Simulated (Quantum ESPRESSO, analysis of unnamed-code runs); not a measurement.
## Vibrations at H_S in MgS (F-43m) from displaced atoms (Quantum ESPRESSO)

Aim: the highest vibrational modes at H_S in MgS (F-43m), charge +1, from forces under small displacements. Model: a cell of 54 host atoms with 1 S taken out and 1 H put in.

Calculated with Quantum ESPRESSO 7.5; Quantum ESPRESSO plane-wave DFT, LDA, GBRV 1.5 LDA potentials; relaxation and finite-displacement force constants of a defect supercell.

## 1. The starting structure

The cell holds 54 atoms: 27 Mg, 26 S and 1 H. Its edges and angles: a = 11.863 Å, b = 11.863 Å, c = 11.863 Å, α = 60.0°, β = 60.0°, γ = 60.0°. It derives from MgS. Nearest the centre at fractional (0.417, 0.417, 0.417): H28 at 0.01 Å, Mg45 at 2.39 Å, Mg29 at 2.42 Å, Mg27 at 2.42 Å, Mg33 at 2.43 Å, S40 at 3.94 Å, S26 at 3.94 Å, S16 at 3.94 Å. The cell carries charge +1.

The host's cell was relaxed beforehand at this level; the supercell's shortest repeat is 11.9 Å, and it is sampled at the zone centre.

## 2. Relaxation

Harmonic modes want a structure without forces; the start is slightly displaced and has no symmetry.

Contents of pw.in:

```
&CONTROL
  calculation = 'relax'
  prefix = 'pwscf'
  outdir = './tmp'
  pseudo_dir = './pseudo'
  tprnfor = .true.
  disk_io = 'low'
  nstep = 90
  forc_conv_thr = 0.00047
  etot_conv_thr = 0.0001
/
&SYSTEM
  ibrav = 0
  A = 11.86330241
  nat = 54
  ntyp = 3
  ecutwfc = 45
  ecutrho = 360
  nbnd = 221
  occupations = 'smearing'
  smearing = 'fd'
  degauss = 0.00073499
  tot_charge = 1
  nosym = .true.
/
&ELECTRONS
  conv_thr = 5d-08
  electron_maxstep = 100
  mixing_beta = 0.5
/
&IONS
  ion_dynamics = 'bfgs'
/
ATOMIC_SPECIES
Mg    24.3050 mg_lda_v1.4.uspp.F.UPF
S     32.0600 s_lda_v1.4.uspp.F.UPF
H      1.0080 h_lda_v1.4.uspp.F.UPF
CELL_PARAMETERS alat
   0.0000000000    0.7071067809    0.7071067809
   0.7071067809    0.0000000000    0.7071067809
   0.7071067809    0.7071067809    0.0000000000
ATOMIC_POSITIONS alat
Mg     0.0001586521    0.0006139055   -0.0010626726
S      0.1169726741    0.1178870508    0.1171059957
Mg     0.2357749836    0.2366905364    0.0011323038
S      0.3543953389    0.3541801501    0.1188110466
Mg     0.4741420046    0.4722304630    0.0002399361
S      0.5887866167    0.5892919767    0.1175808601
Mg     0.2333149245    0.0012060785    0.2369015735
S      0.3521348782    0.1154019396    0.3536173669
Mg     0.4709004889    0.2344702625    0.2365733912
S      0.5896853640    0.3524999705    0.3535832300
Mg     0.7073294998    0.4710660872    0.2340211649
S      0.8262464961    0.5902995543    0.3530347104
Mg     0.4740795353   -0.0014274728    0.4710335482
S      0.5906827066    0.1172752099    0.5890733810
Mg     0.7052564686    0.2352342548    0.4716389803
S      0.8245365273    0.3545536011    0.5878996510
Mg     0.9425194002    0.4704133722    0.4720750728
S      1.0604873608    0.5888503597    0.5891220610
Mg    -0.0003416252    0.2348916279    0.2347144281
S      0.1176178054    0.3523032334    0.3546532440
Mg     0.2338740120    0.4705514623    0.2367608932
S      0.3537552355    0.5891938442    0.3536620890
Mg     0.4720301152    0.7066949711    0.2359959576
S      0.5887448850    0.8257667453    0.3542514507
Mg     0.2337066449    0.2366353433    0.4684920460
S      0.3532553181    0.3558146853    0.5892371485
Mg     0.4706285213    0.4726442726    0.4704771243
H      0.5881275171    0.5898165713    0.5893045980
Mg     0.7063572158    0.7088757013    0.4722559604
S      0.8247693819    0.8279056991    0.5895530671
Mg     0.4709625371    0.2355631346    0.7087919294
S      0.5904608324    0.3544292536    0.8255362864
Mg     0.7084505910    0.4709075789    0.7066950703
S      0.8258771913    0.5890419746    0.8259710399
Mg     0.9429965972    0.7040225745    0.7080198029
S      1.0604855416    0.8252943054    0.8256956074
Mg    -0.0006909448    0.4714007047    0.4707515868
S      0.1180730278    0.5870973745    0.5879149253
Mg     0.2351446629    0.7084461946    0.4711777874
S      0.3539387763    0.8230596170    0.5876418768
Mg     0.4721769215    0.9437803091    0.4703692579
S      0.5908417639    1.0604595531    0.5872805163
Mg     0.2359886925    0.4699501056    0.7066394582
S      0.3537699569    0.5894759045    0.8237743078
Mg     0.4734307927    0.7047611283    0.7068786251
S      0.5896816585    0.8237482242    0.8271266947
Mg     0.7071266791    0.9424398763    0.7081376180
S      0.8274558162    1.0602845286    0.8278114304
Mg     0.4727603450    0.4718915800    0.9402467959
S      0.5900988193    0.5904528396    1.0607586801
Mg     0.7079099865    0.7073273754    0.9420367519
S      0.8245382101    0.8242738792    1.0624220281
Mg     0.9434123772    0.9415646333    0.9417251032
S      1.0583036976    1.0585577344    1.0615259866
K_POINTS gamma
```

Started as:

```sh
$ OMP_NUM_THREADS=1 mpirun -n 4 pw.x -in pw.in > pw.out
```

Output:

```text
[shortened: banners, details of potentials and solvers, and blank lines are left out]
     gamma-point specific algorithms are used
     one sub-group per band group will be used
     scalapack distributed-memory algorithm (size of sub-group:  2*  2 procs)
     bravais-lattice index     =            0
     lattice parameter (alat)  =      22.4184  a.u.
     unit-cell volume          =    7967.0658 (a.u.)^3
     number of atoms/cell      =           54
     number of atomic types    =            3
     number of electrons       =       426.00
     number of Kohn-Sham states=          221
     kinetic-energy cutoff     =      45.0000  Ry
     charge density cutoff     =     360.0000  Ry
     scf convergence threshold =      5.0E-08
     mixing beta               =       0.5000
     number of iterations used =            8  plain     mixing
     energy convergence thresh.=      1.0E-04
     force convergence thresh. =      4.7E-04
     Exchange-correlation=  SLA  PZ   NOGX NOGC
                           (   1   1   0   0   0   0   0)
     nstep                     =           90
     crystal axes: (cart. coord. in units of alat)
               a(1) = (   0.000000   0.707107   0.707107 )
               a(2) = (   0.707107   0.000000   0.707107 )
               a(3) = (   0.707107   0.707107   0.000000 )
     PseudoPot. # 1 for Mg read from file:
     mg_lda_v1.4.uspp.F.UPF
     Pseudo is Ultrasoft, Zval = 10.0
[...]
PseudoPot. # 2 for S  read from file:
     s_lda_v1.4.uspp.F.UPF
     Pseudo is Ultrasoft + core correction, Zval =  6.0
[...]
PseudoPot. # 3 for H  read from file:
     h_lda_v1.4.uspp.F.UPF
     Pseudo is Ultrasoft, Zval =  1.0
     atomic species   valence    mass     pseudopotential
     Mg               10.00    24.30500     Mg( 1.00)
     S                 6.00    32.06000     S ( 1.00)
     H                 1.00     1.00800     H ( 1.00)
     No symmetry found
     site n.     atom                  positions (alat units)
         1        Mg     tau(   1) = (   0.0001587   0.0006139  -0.0010627  )
         2        S      tau(   2) = (   0.1169727   0.1178871   0.1171060  )
         3        Mg     tau(   3) = (   0.2357750   0.2366905   0.0011323  )
         4        S      tau(   4) = (   0.3543953   0.3541802   0.1188110  )
[...]
number of k points=     1  Fermi-Dirac smearing, width (Ry)=  0.0007
                       cart. coord. in units 2pi/alat
        k(    1) = (   0.0000000   0.0000000   0.0000000), wk =   2.0000000
     Dense  grid:   459392 G-vectors     FFT dimensions: ( 135, 135, 135)
     Smooth grid:   162382 G-vectors     FFT dimensions: (  96,  96,  96)
     starting charge     418.8937, renormalised to     426.0000
     Self-consistent Calculation
     iteration #  1     ecut=    45.00 Ry     beta= 0.50
     total energy              =   -4008.49559456 Ry
     estimated scf accuracy    <       5.16983639 Ry
     iteration #  2     ecut=    45.00 Ry     beta= 0.50
     total energy              =   -4009.74636502 Ry
     estimated scf accuracy    <       0.26778530 Ry
     iteration #  3     ecut=    45.00 Ry     beta= 0.50
     total energy              =   -4009.77694581 Ry
     estimated scf accuracy    <       0.07232751 Ry
[...]
c_bands:  2 eigenvalues not converged
[...]
estimated scf accuracy    <       0.00002018 Ry
     iteration #  8     ecut=    45.00 Ry     beta= 0.50
     total energy              =   -4009.78620127 Ry
     estimated scf accuracy    <       0.00000186 Ry
     iteration #  9     ecut=    45.00 Ry     beta= 0.50
     total energy              =   -4009.78620187 Ry
     estimated scf accuracy    <       0.00000015 Ry
     iteration # 10     ecut=    45.00 Ry     beta= 0.50
     End of self-consistent calculation
          k = 0.0000 0.0000 0.0000 ( 20339 PWs)   bands (ev):
   -70.8280 -70.8040 -70.7493 -70.7418 -70.0467 -70.0275 -70.0259 -70.0122
   -69.9911 -69.9906 -69.9877 -69.9694 -69.9638 -69.9632 -69.9618 -69.9382
   -69.9180 -69.9043 -69.8904 -69.8775 -69.8668 -69.8484 -69.8308 -69.8271
   -69.8152 -69.7612 -69.7410 -38.2931 -38.2679 -38.2465 -38.2434 -38.2210
[...]
the Fermi energy is     5.2302 ev
!    total energy              =   -4009.78620190 Ry
     estimated scf accuracy    <       0.00000003 Ry
     smearing contrib. (-TS)   =       0.00000000 Ry
     internal energy E=F+TS    =   -4009.78620190 Ry
     The total energy is F=E-TS. E is the sum of the following terms:
     one-electron contribution =   -3085.37970444 Ry
     hartree contribution      =    1549.36713226 Ry
     xc contribution           =    -664.99152520 Ry
     ewald contribution        =   -1808.78210451 Ry
     convergence has been achieved in  10 iterations
     Forces acting on atoms (cartesian axes, Ry/au):
     atom    1 type  1   force =     0.00290733   -0.00790085   -0.00115392
     atom    2 type  2   force =     0.00124278    0.00171534   -0.00018478
     atom    3 type  1   force =     0.00398325   -0.00267808    0.00166926
     atom    4 type  2   force =    -0.00034833    0.00010134   -0.00149972
[...]
Total force =     0.085533     Total SCF correction =     0.000739
     BFGS Geometry Optimization
     Energy error            =      7.3E-03 Ry
     Gradient error          =      2.0E-02 Ry/Bohr
     number of scf cycles    =   1
     number of bfgs steps    =   0
     energy             new  =   -4009.7862018967 Ry
     new trust radius        =       0.0244814775 bohr
     new conv_thr            =       0.0000000500 Ry
ATOMIC_POSITIONS (alat)
Mg               0.0002883372        0.0002614785       -0.0011141445
S                0.1170281097        0.1179635656        0.1170977535
Mg               0.2359526615        0.2365710775        0.0012067630
S                0.3543798011        0.3541846706        0.1187441500
[...]
Self-consistent Calculation
[...]
k = 0.0000 0.0000 0.0000 ( 20339 PWs)   bands (ev):
[...]
the Fermi energy is     5.2669 ev
!    total energy              =   -4009.80151507 Ry
[...]
convergence has been achieved in   6 iterations
     Forces acting on atoms (cartesian axes, Ry/au):
[...]
Total force =     0.002139     Total SCF correction =     0.000054
[...]
number of scf cycles    =  14
     number of bfgs steps    =  13
     energy             old  =   -4009.8015044925 Ry
     energy             new  =   -4009.8015150655 Ry
     CASE: energy            _new < energy            _old
     new trust radius        =       0.0024931185 bohr
[...]
ATOMIC_POSITIONS (alat)
[...]
Self-consistent Calculation
     iteration #  1     ecut=    45.00 Ry     beta= 0.50
     total energy              =   -4009.80152526 Ry
     estimated scf accuracy    <       0.00000406 Ry
     iteration #  2     ecut=    45.00 Ry     beta= 0.50
     total energy              =   -4009.80152618 Ry
     estimated scf accuracy    <       0.00000051 Ry
     iteration #  3     ecut=    45.00 Ry     beta= 0.50
     total energy              =   -4009.80152643 Ry
     estimated scf accuracy    <       0.00000009 Ry
     iteration #  4     ecut=    45.00 Ry     beta= 0.50
     total energy              =   -4009.80152644 Ry
     estimated scf accuracy    <       0.00000001 Ry
     iteration #  5     ecut=    45.00 Ry     beta= 0.50
     total energy              =   -4009.80152644 Ry
     estimated scf accuracy    <          1.5E-09 Ry
     iteration #  6     ecut=    45.00 Ry     beta= 0.50
     End of self-consistent calculation
          k = 0.0000 0.0000 0.0000 ( 20339 PWs)   bands (ev):
   -70.5973 -70.5967 -70.5967 -70.5809 -70.0413 -70.0409 -70.0404 -70.0403
   -70.0401 -70.0393 -69.9411 -69.9408 -69.9407 -69.9404 -69.9402 -69.9395
   -69.9393 -69.9393 -69.9383 -69.9380 -69.9377 -69.9372 -69.8809 -69.8586
   -69.8586 -69.8584 -69.8582 -38.0643 -38.0639 -38.0631 -38.0449 -38.0164
[...]
the Fermi energy is     5.2668 ev
!    total energy              =   -4009.80152644 Ry
     estimated scf accuracy    <          1.1E-10 Ry
     smearing contrib. (-TS)   =       0.00000000 Ry
     internal energy E=F+TS    =   -4009.80152644 Ry
     The total energy is F=E-TS. E is the sum of the following terms:
     one-electron contribution =   -3086.79828375 Ry
     hartree contribution      =    1550.04617115 Ry
     xc contribution           =    -665.01538871 Ry
     ewald contribution        =   -1808.03402514 Ry
     convergence has been achieved in   6 iterations
     Forces acting on atoms (cartesian axes, Ry/au):
     atom    1 type  1   force =    -0.00021718   -0.00003346   -0.00001388
     atom    2 type  2   force =    -0.00007055   -0.00005758   -0.00007132
     atom    3 type  1   force =    -0.00007409   -0.00007054   -0.00007446
     atom    4 type  2   force =    -0.00005893    0.00002546   -0.00007863
[...]
Total force =     0.001753     Total SCF correction =     0.000049
     Energy error            =      1.1E-05 Ry
     Gradient error          =      4.3E-04 Ry/Bohr
     bfgs converged in  15 scf cycles and  14 bfgs steps
     (criteria: energy <  1.0E-04 Ry, force <  4.7E-04 Ry/Bohr)
     End of BFGS Geometry Optimization
     Final energy             =   -4009.8015264427 Ry
Begin final coordinates
ATOMIC_POSITIONS (alat)
Mg               0.0000684880       -0.0003440280       -0.0005554607
S                0.1178485518        0.1177918983        0.1173665072
Mg               0.2361865104        0.2356164315        0.0002721032
S                0.3539466494        0.3534441370        0.1179049483
[...]
End final coordinates
   JOB DONE.
```

The job ended after 14 min (4 MPI ranks of Arm Neoverse V1, shared host; peak memory 2.7 GiB).

Step by step:

```tsv
step	energy less that of the first step (eV)
0	0.0000
1	-0.0864
2	-0.1516
3	-0.1952
4	-0.1986
5	-0.2020
6	-0.2052
7	-0.2065
8	-0.2070
9	-0.2075
10	-0.2078
11	-0.2080
12	-0.2082
13	-0.2083
14	-0.2085
```

The atoms that moved most (Å):

```tsv
atom	dx	dy	dz	length
S30	-0.015	-0.055	0.014	0.058
S12	-0.037	-0.020	0.029	0.051
Mg49	-0.017	-0.003	0.047	0.050
S46	0.006	-0.011	-0.046	0.048
Mg45	-0.029	0.033	0.010	0.045
S34	-0.028	0.012	-0.032	0.044
S32	-0.027	0.010	-0.030	0.042
Mg35	0.024	0.031	-0.013	0.041
```

First to last step the energy falls by 0.209 eV; the largest move, 0.06 Å, is that of S30.

## 3. Displaced atoms

Forces at +u and −u give one row of force constants by a central difference; the threshold is tighter, since small differences of forces are read.

5 atoms, the light atom and those nearest to it (Mg27, H28, Mg29, Mg33 and Mg45) are moved by ±0.015 Å along x, y and z, one at a time: 30 runs. The first:

Contents of pw.in:

```
&CONTROL
  calculation = 'scf'
  prefix = 'pwscf'
  outdir = './tmp'
  pseudo_dir = './pseudo'
  tprnfor = .true.
  disk_io = 'low'
/
&SYSTEM
  ibrav = 0
  A = 11.86330241
  nat = 54
  ntyp = 3
  ecutwfc = 45
  ecutrho = 360
  nbnd = 221
  occupations = 'smearing'
  smearing = 'fd'
  degauss = 0.00073499
  tot_charge = 1
  nosym = .true.
/
&ELECTRONS
  conv_thr = 1d-09
  electron_maxstep = 100
  mixing_beta = 0.5
  startingpot = 'file'
  startingwfc = 'file'
/
ATOMIC_SPECIES
Mg    24.3050 mg_lda_v1.4.uspp.F.UPF
S     32.0600 s_lda_v1.4.uspp.F.UPF
H      1.0080 h_lda_v1.4.uspp.F.UPF
CELL_PARAMETERS alat
   0.0000000000    0.7071067809    0.7071067809
   0.7071067809    0.0000000000    0.7071067809
   0.7071067809    0.7071067809    0.0000000000
ATOMIC_POSITIONS alat
Mg     0.0000684880   -0.0003440280   -0.0005554607
S      0.1178485518    0.1177918983    0.1173665073
[... 24 atom lines left out ...]
Mg     0.4711215010    0.4700427106    0.4698051221
H      0.5883418556    0.5902882452    0.5899423616
Mg     0.7086849395    0.7092776995    0.4700668283
[... 3 atom lines left out ...]
Mg     0.7090519184    0.4695999189    0.7088323008
[... 6 atom lines left out ...]
S      0.3557741417    0.8230382164    0.5884157902
[... 4 atom lines left out ...]
Mg     0.4709693344    0.7075581451    0.7077329252
[... 8 atom lines left out ...]
S      1.0606179411    1.0604344488    1.0604275789
K_POINTS gamma
```

Output:

```text
[shortened: banners, details of potentials and solvers, and blank lines are left out]
[banner, memory and clock lines left out]
     gamma-point specific algorithms are used
     one sub-group per band group will be used
     bravais-lattice index     =            0
     lattice parameter (alat)  =      22.4184  a.u.
     unit-cell volume          =    7967.0658 (a.u.)^3
     number of atoms/cell      =           54
     number of atomic types    =            3
     number of electrons       =       426.00
     number of Kohn-Sham states=          221
     kinetic-energy cutoff     =      45.0000  Ry
     charge density cutoff     =     360.0000  Ry
     scf convergence threshold =      1.0E-09
     mixing beta               =       0.5000
     number of iterations used =            8  plain     mixing
     Exchange-correlation=  SLA  PZ   NOGX NOGC
                           (   1   1   0   0   0   0   0)
     crystal axes: (cart. coord. in units of alat)
[...]
The initial density is read from file :
     ./tmp/pwscf.save/charge-density
     Self-consistent Calculation
     iteration #  1     ecut=    45.00 Ry     beta= 0.50
     total energy              =   -4009.79856666 Ry
     estimated scf accuracy    <       0.12111352 Ry
     iteration #  2     ecut=    45.00 Ry     beta= 0.50
[...]
total energy              =   -4009.80147358 Ry
     estimated scf accuracy    <          2.2E-09 Ry
     iteration # 11     ecut=    45.00 Ry     beta= 0.50
[...]
k = 0.0000 0.0000 0.0000 ( 20339 PWs)   bands (ev):
   -70.6030 -70.6000 -70.5994 -70.5840 -70.0456 -70.0422 -70.0412 -70.0385
[...]
the Fermi energy is     5.2655 ev
!    total energy              =   -4009.80147358 Ry
     estimated scf accuracy    <          3.5E-10 Ry
[...]
convergence has been achieved in  11 iterations
     Forces acting on atoms (cartesian axes, Ry/au):
     atom    1 type  1   force =    -0.00016977   -0.00007076   -0.00005075
[...]
Total force =     0.005282     Total SCF correction =     0.000069
```

Run time: 79 s. Hardware: 4 MPI ranks; peak memory 2.6 GiB.

Force on H28 when it is itself moved (eV/Å):

```tsv
move	Fx	Fy	Fz
−x	0.0131	-0.0006	-0.0012
+x	-0.0155	-0.0002	-0.0006
−y	-0.0014	0.0139	-0.0007
+y	-0.0010	-0.0147	-0.0012
−z	-0.0014	-0.0002	0.0134
+z	-0.0009	-0.0007	-0.0152
```

The 30 runs took 39 min together.

## 4. The modes

The force constants among the moved atoms are symmetrised, corrected on the diagonal by the sum over all atoms, weighted by the masses and diagonalised.

Frequencies (cm⁻¹): 96, 97, 107, 222, 292, 292, 294, 295, 295, 296, 306, 306, 519, 520, 530.

The highest, neighbours within 1.3 cm⁻¹ together:

```tsv
mode (cm⁻¹)	modes	mostly on	share
530	1	H28	0.93
520	2	H28	0.92
306	2	4 Mg atoms	1.00
295	4	4 Mg atoms	0.97
292	2	4 Mg atoms	0.99
222	1	4 Mg atoms	1.00
```

With one mass changed (modes that lie mostly on that atom and can be followed):

```tsv
atom	new mass (u)	mode (cm⁻¹)	with the new mass (cm⁻¹)	old over new
H28	2.014	530	392	1.353
H28	2.014	520	387	1.344
H28	2.014	519	386	1.344
```

## 5. What came out

| Quantity | Value |
| --- | --- |
| atoms displaced | 5 |
| highest modes | 530, 520 (2 modes), 306 (2 modes), 295 (4 modes) cm⁻¹ |
| highest mode lies on | H28, share 0.93 |

In words: The highest mode lies at 530 cm⁻¹, with a share of 0.93 on H28. In the relaxed cell the nearest neighbours of H28 are Mg45 at 2.41 Å, Mg27 at 2.46 Å and Mg29 at 2.46 Å. A mass of 2.01 u on H28 moves the 530 cm⁻¹ mode to 392 cm⁻¹, a ratio of 1.353 against 1.414 for the atom alone on a fixed wall. The host's spectrum isn't part of this session; modes inside it are discrete here only because the other atoms are held. The runs told in this session's steps took 53 min of wall time together, on 4 MPI ranks. Limits: harmonic modes at zero temperature, one cell at the zone centre, and LDA's own bond lengths, which move frequencies by a few per cent; hydrogen in a bridge or a short hydrogen bond is strongly anharmonic, and modes on the outer displaced atoms depend on the cut.

[Logs are printed without paths, hosts, clocks, repeated set-up lines and the standing remarks that a program may print on its own settings, such as how far it seeks lower states.]

[Hosts, paths, dates, database ids (printed as entryN), source tags and the programs' standing remarks are cut or masked in the printed files.]
